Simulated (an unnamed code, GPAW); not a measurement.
# Screening of a field by O/Pb(111), part 3 of 3

Wanted: the out-of-plane polarisability of O/Pb(111).

GPAW 26.7.0 and the unnamed code; unnamed-code plane waves; slab in vacuum with a dipole correction, relaxation (the session's first sound run).

So far. Step 8 (Field on): The dipole is now 0.214 e Å, against -0.072 in the run without a field. Step 9 (In a field): The dipole is now 0.501 e Å, against -0.072 in the run without a field.

### Step 10. In a field

Level of this step: GPAW, PAW setups; slab in vacuum (GPAW).

Input file run.py:

```python
import json
import numpy as np
from ase import Atoms
from gpaw import GPAW, PW
from gpaw.external import ConstantElectricField

slab = Atoms(
    ['Pb', 'Pb', 'Pb', 'Pb', 'Pb', 'Pb', 'Pb', 'Pb', 'Pb', 'Pb', 'Pb', 'Pb', 'Pb', 'Pb', 'Pb', 'Pb', 'O'],
    positions=[
        [0.00000, -0.00000, 7.00000],
        [1.75009, 1.01041, 9.85788],
        [3.50018, 2.02083, 12.80017],
        [0.00000, -0.00000, 15.63403],
        [1.75009, 3.03124, 7.00000],
        [3.50018, 4.04166, 9.85788],
        [5.23216, 5.06253, 12.80786],
        [1.71600, 3.05093, 15.80014],
        [3.50018, -0.00000, 7.00000],
        [5.25027, 1.01041, 9.85788],
        [7.00036, 1.99992, 12.80786],
        [3.50018, -0.03936, 15.80014],
        [5.25027, 3.03124, 7.00000],
        [7.00036, 4.04166, 9.85788],
        [8.76856, 5.06253, 12.80786],
        [5.28436, 3.05093, 15.80014],
        [3.50018, 2.02083, 16.73773]],
    cell=[[7.00036, -0.0, 0.0], [3.50018, 6.06249, 0.0], [0.0, 0.0, 23.21447]],
    pbc=[True, True, False])

slab.calc = GPAW(mode=PW(500), xc='PBE', kpts={'size': (5, 5, 1), 'gamma': True},
                 occupations={'name': 'fermi-dirac', 'width': 0.1}, nbands='200%',
                 convergence={'density': 1e-05}, maxiter=200,
                 poissonsolver={'dipolelayer': 'xy'},
                 external=ConstantElectricField(0.3, [0, 0, 1]),
                 symmetry={'tolerance': 1e-3}, txt='slab.txt')
result = {}
energy = slab.get_potential_energy()
fermi = slab.calc.get_fermi_level()
v = slab.calc.get_electrostatic_potential().mean((0, 1)) - fermi
n = slab.calc.get_pseudo_density().mean((0, 1))
L = slab.cell[2, 2]
z = np.arange(len(v)) * L / len(v)
low, high = slab.positions[:, 2].min(), slab.positions[:, 2].max()
below, above = np.interp([low - 4.8, high + 4.8], z, v)
slopes = [np.interp(x, z, np.gradient(v, z)) for x in (low - 4.8, high + 4.8)]
eps = np.array([[slab.calc.get_eigenvalues(k, s) for k in range(len(slab.calc.get_ibz_k_points()))]
                for s in range(slab.calc.get_number_of_spins())]) - fermi
top, bottom = eps[eps < 0].max(), eps[eps > 0].min()
dipole = slab.get_dipole_moment()[2]
print(f'energy {energy:.4f} eV, Fermi level {fermi:.4f} eV, dipole {dipole:.5f} e A')
print(f'potential 4.8 A off the faces, from the Fermi level: lower {below:.4f} eV, upper {above:.4f} eV')
print(f'slope of the potential there: lower {slopes[0]:.5f}, upper {slopes[1]:.5f} eV/A')
print(f'nearest levels on the mesh: {top:.4f} and {bottom:.4f} eV')
print('magnetic moment', round(slab.get_magnetic_moment(), 3))
result.update(energy=energy, fermi=fermi, dipole=dipole, below=below, above=above, slopes=slopes, edges=[top, bottom],
              z=z.tolist(), v=v.tolist(), n=n.tolist(), positions=slab.positions.tolist(),
              forces=slab.get_forces(apply_constraint=False).tolist(), moments=slab.get_magnetic_moments().tolist())
json.dump(result, open('result.json', 'w'))
```

The run is started by

```console
OMP_NUM_THREADS=1 OPENBLAS_NUM_THREADS=1 python run.py
```

The program printed:

```text
energy -65.7944 eV, Fermi level 1.7780 eV, dipole 0.78818 e A
potential 4.8 A off the faces, from the Fermi level: lower 5.7262 eV, upper 2.3667 eV
slope of the potential there: lower -0.00228, upper 0.00002 eV/A
nearest levels on the mesh: -0.0277 and 0.0379 eV
magnetic moment 0.0
```

Table of electrostatic potential energy of an electron (without an applied field's), less the Fermi level, planar mean by z:

z (Å), electrostatic potential energy of an electron (without an applied field's), less the Fermi level, planar mean (eV) and a bar from the least value:
```
      0.0        4.0 ############################
      0.5        5.7 ##############################
      1.0        5.7 ##############################
      1.5        5.7 ##############################
      2.0        5.7 ##############################
      2.5        5.7 ##############################
      3.0        5.7 ##############################
      3.5        5.7 ##############################
      4.0        5.7 ##############################
      4.5        5.6 ##############################
      5.0        5.3 #############################
      5.5        4.4 ############################
      6.0        1.3 #########################
      6.5       -8.8 #############
      7.0      -20.3 
      7.5       -9.3 #############
      8.0        0.3 ########################
      8.5        2.1 ##########################
      9.0       -1.6 ######################
      9.5      -14.3 #######
     10.0      -20.0 
     10.5       -6.3 ################
     11.0        0.7 ########################
     11.5        1.3 #########################
     12.0       -3.3 ####################
     12.5      -16.8 ####
     13.0      -19.8 
     13.5       -6.0 ################
     14.0        0.1 #######################
     14.5        0.1 #######################
     15.0       -5.4 #################
     15.5      -18.9 ##
     16.0      -19.5 #
     16.5       -7.4 ###############
     17.0       -1.4 ######################
     17.5        1.5 #########################
     18.0        2.2 ##########################
     18.5        2.3 ##########################
     19.0        2.4 ##########################
     19.5        2.4 ##########################
     20.0        2.4 ##########################
     20.5        2.4 ##########################
     21.0        2.4 ##########################
     21.5        2.4 ##########################
     22.0        2.4 ##########################
     22.5        2.4 ##########################
     23.0        3.0 ###########################
```

The dipole is now 0.788 e Å, against -0.072 in the run without a field.

### Step 11. The series

The members are put on one axis.

This step: induced dipole against applied field (GPAW 26.7.0).

The dipole along the normal by field:

```
field (V/Å)  dipole along the normal (e·Å)
     -0.200                         -0.644
     -0.100                         -0.358
     -0.050                         -0.215
      0.000                        -0.0721
      0.050                         0.0713
      0.100                          0.214
      0.200                          0.501
      0.300                          0.788
```

### Step 12. A changed run

One more run, with changed settings.

This step: GPAW, PAW setups; slab in vacuum (GPAW 26.7.0).

Changes to run.py since step 10:

```diff
@@ -4,3 +4,2 @@
 from gpaw import GPAW, PW
-from gpaw.external import ConstantElectricField
 
@@ -29,7 +28,6 @@
 
-slab.calc = GPAW(mode=PW(500), xc='PBE', kpts={'size': (5, 5, 1), 'gamma': True},
+slab.calc = GPAW(mode=PW(140), xc='PBE', kpts={'size': (5, 5, 1), 'gamma': True},
                  occupations={'name': 'fermi-dirac', 'width': 0.1}, nbands='200%',
-                 convergence={'density': 1e-05}, maxiter=200,
+                 convergence={'density': 1e-05}, maxiter=50,
                  poissonsolver={'dipolelayer': 'xy'},
-                 external=ConstantElectricField(0.3, [0, 0, 1]),
                  symmetry={'tolerance': 1e-3}, txt='slab.txt')
```

The program printed:

```text
energy 136.1045 eV, Fermi level 1.7217 eV, dipole -0.07428 e A
potential 4.8 A off the faces, from the Fermi level: lower 4.2188 eV, upper 4.4983 eV
slope of the potential there: lower -0.05189, upper 0.04453 eV/A
nearest levels on the mesh: -0.0562 and 0.0463 eV
magnetic moment 0.0
```

The run finished. A setting was moved off its sound value on purpose, so it serves as a test and not as the result.

The fault put into the input: a cutoff far too low (ecut = 140).

The two runs compared:

| quantity | this run | sound run | difference |
| --- | --- | --- | --- |
| dipole along the normal (e·Å) | -0.074285 | -0.072068 | -0.00222 |

### Step 13. Results

```
work function, upper and lower face            : 4.106 and 3.799 eV
dipole along the normal                        : -0.0721 e Å
induced dipole per field                       : 2.86 e Å per V/Å
out-of-plane polarisability per area, α/(ε0 A) : 12.2 Å
```

In words: The field induces 2.86 e Å per V/Å, a polarisable thickness α/(ε0 A) of 12.2 Å beside 9.74 Å between the outermost nuclei. A perfect conductor would give the distance between its two image planes; a dielectric of thickness t gives t(1 - 1/ε). The two faces differ by 0.31 eV, the step that the slab's dipole makes (e p/(ε0 A) gives 0.31 eV), so the dipole layer is needed. The induced dipole is linear in the field over this range. The cell of 42.4 Å² holds one O, started on one chosen site; other sites and coverages weren't tried. The in-plane lattice was kept as typed, which isn't the functional's own and leaves some strain; spin-orbit coupling and temperature are left out.

[Logs are printed without paths, hosts, clocks, repeated set-up lines and the standing remarks that a program may print on its own settings, such as how far it seeks lower states.]

[Hosts, paths, dates, database ids (printed as entryN), source tags and the programs' standing remarks are cut or masked in the printed files.]
